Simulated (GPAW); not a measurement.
# A GW chain in GPAW: BaBr2 (2H monolayer), part 2 of 2

Aim: the G0W0 gap of BaBr2 (2H monolayer) on PBE, step by step.

GPAW 26.7.0; PBE and many-body steps on it, plane waves. Known limits of the many-body steps: not at the basis limit; no spin-orbit coupling.

So far. Step 4 (Bands along the symmetry lines): The gap is 4.217 eV, +0.001 eV from the run before at this level. Step 5 (Empty states on the mesh, 6×6×1 mesh, 479 bands): On this mesh the gap is 4.219 eV.

### 6. Screening and self-energy, 6×6×1 mesh, 218 bands, screening to 48 eV

G0W0 replaces the xc potential by the self-energy, built once from these orbitals. Only a window of levels is corrected, while the sums run over the empty bands that the input names.

This step: G0W0 on PBE, plane waves, PAW.

File run.py:

```python
import json
import numpy as np
from gpaw.mpi import world
from gpaw.response.g0w0 import G0W0

gw = G0W0('full.gpw',
    filename='gw',
    kpts=[0, 1, 3, 6],
    bands=(10, 14),
    ecut=48,
    nbands=218,
    truncation='2D',
    integrate_gamma='sphere',
    q0_correction=True,
    frequencies={'type': 'nonlinear', 'domega0': 0.15, 'omega2': 15.0},
    eta=0.1,
    nblocksmax=True)
gw.calculate()
res = {mode: {k: v for k, v in r.items() if k != 'sigma_eskwn'}
       for mode, r in gw.all_results.items()}

if world.rank == 0:
    with open('result.json', 'w') as f:
        json.dump(res, f, default=lambda x: x.tolist())
```

On the command line:

```bash
mpirun -n 8 gpaw python run.py
```

Numbers of over 12 decimals in the logs are rounded to 6 here.

What it wrote:

```text
Using integrator: PointIntegrator
NonLinearFrequencyDescriptor(from 0.000 to 76.710 eV, 165 points)
Nonperiodic BCs:  [False False  True]
Using integrator: PointIntegrator
NonLinearFrequencyDescriptor(from 0.000 to 76.710 eV, 165 points)
Nonperiodic BCs:  [False False  True]
Applying analytical 2D correction to W:
    Evaluating Gamma point contribution to W on a 21x21x1 grid
  ___  _ _ _
 |   || | | |
 | | || | | |
 |__ ||_____|
 |___|

BZ k-points: Symmetries present (total): 12

  [... matrices ...]
36 k-points: 6 x 6 x 1 Monkhorst-Pack grid + [1/12,1/12,0.000000]
7 k-points in the irreducible part of the Brillouin zone
       k-points in crystal coordinates                weights
   0:     0.00000000    0.00000000    0.00000000          1/36
   1:     0.16666667    0.00000000    0.00000000          6/36
   2:     0.33333333   -0.16666667    0.00000000          6/36
   3:     0.33333333    0.00000000    0.00000000          6/36
   4:     0.33333333    0.33333333    0.00000000          2/36
   5:     0.50000000    0.33333333    0.00000000         12/36
   6:     0.50000000    0.50000000    0.00000000          3/36

Distributing spins, k-points and bands (1 x 4 x 4) over 1 process
Number of blocks: 8

Quasi particle states:
k-points (IBZ indices): [0, 1, 3, 6]
Band range: (10, 14)
  [... matrices ...]
Computational parameters:
Plane wave cut-off: 48 eV
Number of bands: 218
Coulomb cutoff: 2D
Broadening: 0.1 eV

fxc modes: GW
Kernel: RPA
Using full-frequency real axis integration
Summing all q:

Calculating screened Coulomb potential
2D Coulomb truncation
NonLinearFrequencyDescriptor(from 0.000 to 76.710 eV, 165 points)
Removing empty qpoint cache files...

Calculating chi0 body with:
    Ground state adapter containing:
    Number of spins: 1
    Number of kpoints: 36
    Number of irreducible kpoints: 7
    Number of completely occupied states: 12
    Number of partially occupied states: 12
    Occupied states memory: 7.91015625 M / cpu

    Linear response parametrization:
    q_c: [1.3877787807814457e-17, 1.3877787807814457e-17, 0.0]
    Number of frequency points: 165
    Planewave cutoff: 48.0
    Number of bands: 218
    Number of planewaves: 227
    Broadening (eta): 0.1
    comm.size: 8
    kncomm.size: 1
    blockcomm.size: 8

    Memory estimate of potentially large arrays:
        chi0_wGG: 16.216822 M / cpu
Integrating chi0 body.

Symmetries of q_c:
    Direct symmetries (Uq -> q): 12
    Indirect symmetries (TUq -> q): 12
In total 24 allowed symmetries.

  [... matrices ...]
7 groups of equivalent kpoints. 80.555556% reduction.

Integral kind: spectral function
Integrating chi0 head and wings.

Symmetries of q_c:
    Direct symmetries (Uq -> q): 12
    Indirect symmetries (TUq -> q): 12
In total 24 allowed symmetries.

  [... matrices ...]
7 groups of equivalent kpoints. 80.555556% reduction.

Integral kind: spectral function wings

Calculating chi0 body with:
    Ground state adapter containing:
    Number of spins: 1
    Number of kpoints: 36
    Number of irreducible kpoints: 7
    Number of completely occupied states: 12
    Number of partially occupied states: 12
[... the further q-points ...]

Results:
f:      Occupation numbers
eps:     KS-eigenvalues [eV]
vxc:     KS vxc [eV]
exx:     Exact exchange [eV]
sigma:   Self-energies [eV]
dsigma:  Self-energy derivatives
Z:       Renormalization factors
qp:      QP-energies [eV]

k-point 0 (0): (0.000, 0.000, 0.000)                GW
band       f     eps     vxc     exx   sigma  dsigma       Z      qp
                                                                   GW
  10   1.000  -4.245 -15.212 -19.008   1.787  -0.238   0.808  -5.867
  11   1.000  -3.723 -15.221 -19.005   1.770  -0.237   0.808  -5.350
  12   0.000   0.621  -7.555  -4.111  -2.415  -0.163   0.860   1.506
  13   0.000   1.575 -10.465  -5.897  -2.713  -0.194   0.838   3.128

k-point 1 (1): (0.167, 0.000, 0.000)                GW
band       f     eps     vxc     exx   sigma  dsigma       Z      qp
                                                                   GW
  10   1.000  -4.320 -15.064 -18.876   1.783  -0.242   0.805  -5.953
  11   1.000  -3.703 -15.393 -19.167   1.779  -0.234   0.810  -5.319
  12   0.000   0.803  -9.404  -5.406  -2.561  -0.205   0.830   1.995
  13   0.000   1.518  -8.291  -4.387  -2.509  -0.166   0.857   2.713

k-point 2 (3): (0.333, 0.000, 0.000)                GW
band       f     eps     vxc     exx   sigma  dsigma       Z      qp
                                                                   GW
  10   1.000  -4.284 -15.208 -19.028   1.792  -0.245   0.803  -5.913
  11   1.000  -3.735 -15.424 -19.208   1.787  -0.241   0.806  -5.345
  12   0.000   0.545  -9.144  -5.051  -2.600  -0.175   0.851   1.815
  13   0.000   2.029 -10.069  -5.714  -2.577  -0.178   0.849   3.538

k-point 3 (6): (0.500, 0.500, 0.000)                GW
band       f     eps     vxc     exx   sigma  dsigma       Z      qp
                                                                   GW
  10   1.000  -4.239 -15.317 -19.147   1.807  -0.241   0.805  -5.868
  11   1.000  -3.768 -15.401 -19.198   1.793  -0.246   0.802  -5.375
  12   0.000   0.516  -9.099  -5.066  -2.566  -0.171   0.854   1.769
  13   0.000   2.213 -10.442  -5.979  -2.627  -0.191   0.839   3.755
```

Elapsed: 1.7 min, on 8 MPI ranks of Arm Neoverse V1, shared host; peak memory 3.5 GiB; 14 min of CPU time.

This step gave:

- G0W0 gap on the mesh: 6.825 eV
- least direct G0W0 gap on the computed points: 6.856 eV
- Z at the valence top: 0.8102
- Z at the conduction bottom: 0.8597
- starting gap on the mesh: 4.219 eV
- k of the valence top: 0.1667, 0, 0
- k of the conduction bottom: 0, 0, 0

The gap on the mesh goes from 4.22 eV to 6.83 eV, a correction of +2.61 eV.

Limits: finite bands, cutoff and mesh; no spin-orbit coupling. v1 is the top filled band, c1 the lowest empty one. The levels before and after the correction (eV, zero at the valence-band top of each column):

```tsv
	conduction bottom	valence top
Kohn-Sham	4.22	0.00
G0W0	6.83	0.00
```

```tsv
	level	energy (eV)
Kohn-Sham	Γ v2	-0.542
Kohn-Sham	Γ v1	-0.020
Kohn-Sham	Γ c1	4.324
Kohn-Sham	Γ c2	5.277
Kohn-Sham	(0.167 0 0) v2	-0.617
Kohn-Sham	(0.167 0 0) v1	0.000
Kohn-Sham	(0.167 0 0) c1	4.505
Kohn-Sham	(0.167 0 0) c2	5.220
G0W0	Γ v2	-0.548
G0W0	Γ v1	-0.031
G0W0	Γ c1	6.825
G0W0	Γ c2	8.448
G0W0	(0.167 0 0) v2	-0.634
G0W0	(0.167 0 0) v1	0.000
G0W0	(0.167 0 0) c1	7.315
G0W0	(0.167 0 0) c2	8.033
```

### 7. Where the time went

Times are wall times on the hardware named with each run, good to a factor of about two.

```tsv
step	time	share	memory (GiB)
relaxation	26 s	7 %	1.9
ground state	8.1 s	2 %	1.4
bands along the symmetry lines	14 s	4 %	1.5
empty states on the mesh	3.9 min	61 %	18
screening and self-energy	1.7 min	27 %	3.5
```

### 8. Outcome

```yaml
pbe_gap: 4.22 eV, indirect
g0w0_gap_on_the_mesh: 6.83 eV
gw_settings: 6×6×1 mesh, 218 bands, screening to 48 eV, full frequency, Hilbert transform
known_limits: not at the basis limit; no spin-orbit coupling
```

G0W0 moves the gap on the mesh from 4.22 eV to 6.83 eV (+2.61 eV), with Z of 0.81 and 0.86 at the edges. The dearest step here is «empty states on the mesh». Bands and cutoff are finite, so the gap is not at the basis limit. The miss can reach some tenths of an eV and take either sign; the mesh is an error of its own. These stock PAW sets were not made for GW; the filled d or f shell of Br lies in the frozen core, which bears on start and correction. The many-body steps are scalar-relativistic: spin-orbit coupling is not in them.

[Paths, hosts, dates, memory and timing lines, banners, echoed tables and standing remarks are left out of the program output.]

[Logs are printed without paths, hosts, clocks, repeated set-up lines and the standing remarks that a program may print on its own settings, such as how far it seeks lower states.]

[Runs of the session that timed out or met a known fault of the program may be left out.]

[Hosts, paths, dates, database ids (printed as entryN), source tags and the programs' standing remarks are cut or masked in the printed files.]
